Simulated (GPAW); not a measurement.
Records of electronic-structure calculations.

```
! title: STM contrast on V2NOS MXene monolayer
! method: GPAW, PAW setups; slab in vacuum (and 1 further level or step)
! program: GPAW 26.7.0
! settings of one run: mode pw, cutoff 500 eV, PBE, k mesh (12, 12), fermi-dirac smearing, smearing width 0.05 eV, nbands 160, dipole on, probe 5.8 Å, height 3 Å, vac 8 Å, STM (-2, -1, 1.5) V, collinear spin, starting moments 0 2 0 2 0 μB
! cost: 3 runs, 59 min in all on 1 thread of Arm Neoverse V2, shared host (the runs of this entry)
! notes: The images are of Tersoff-Hamann type: an s-wave tip, no tip-sample forces, heights closer than in a microscope. The relaxation of atoms and cell ran in a fully periodic cell without the dipole layer, so the atoms of this polar layer felt a small spurious field. One magnetic start was tried; another order may lie lower. The layer’s cell and atoms come from the relaxation; spin-orbit coupling and temperature are left out.
! work function, upper and lower face: 6.360 and 5.215 eV
! dipole along the normal: -0.0481 e Å
! corrugation at -2 V: 0.359 Å
! corrugation at -1 V: 0.321 Å
! corrugation at 1.5 V: 0.289 Å as printed, 0.23 Å or less without short-wave noise
CELL_PARAMETERS angstrom
2.95760 0.00000 0.00000
-1.47880 2.56136 0.00000
0.00000 0.00000 20.85250
ATOMIC_POSITIONS crystal
S 0.33334 0.66667 0.38365
V 0.66667 0.33333 0.46127
N 0.00000 0.00000 0.51432
V 0.33334 0.66667 0.56910
O 0.66667 0.33333 0.61635
```

[Logs are printed without paths, hosts, clocks, repeated set-up lines and the standing remarks that a program may print on its own settings, such as how far it seeks lower states.]

[Hosts, paths, dates, database ids (printed as entryN), source tags and the programs' standing remarks are cut or masked in the printed files.]
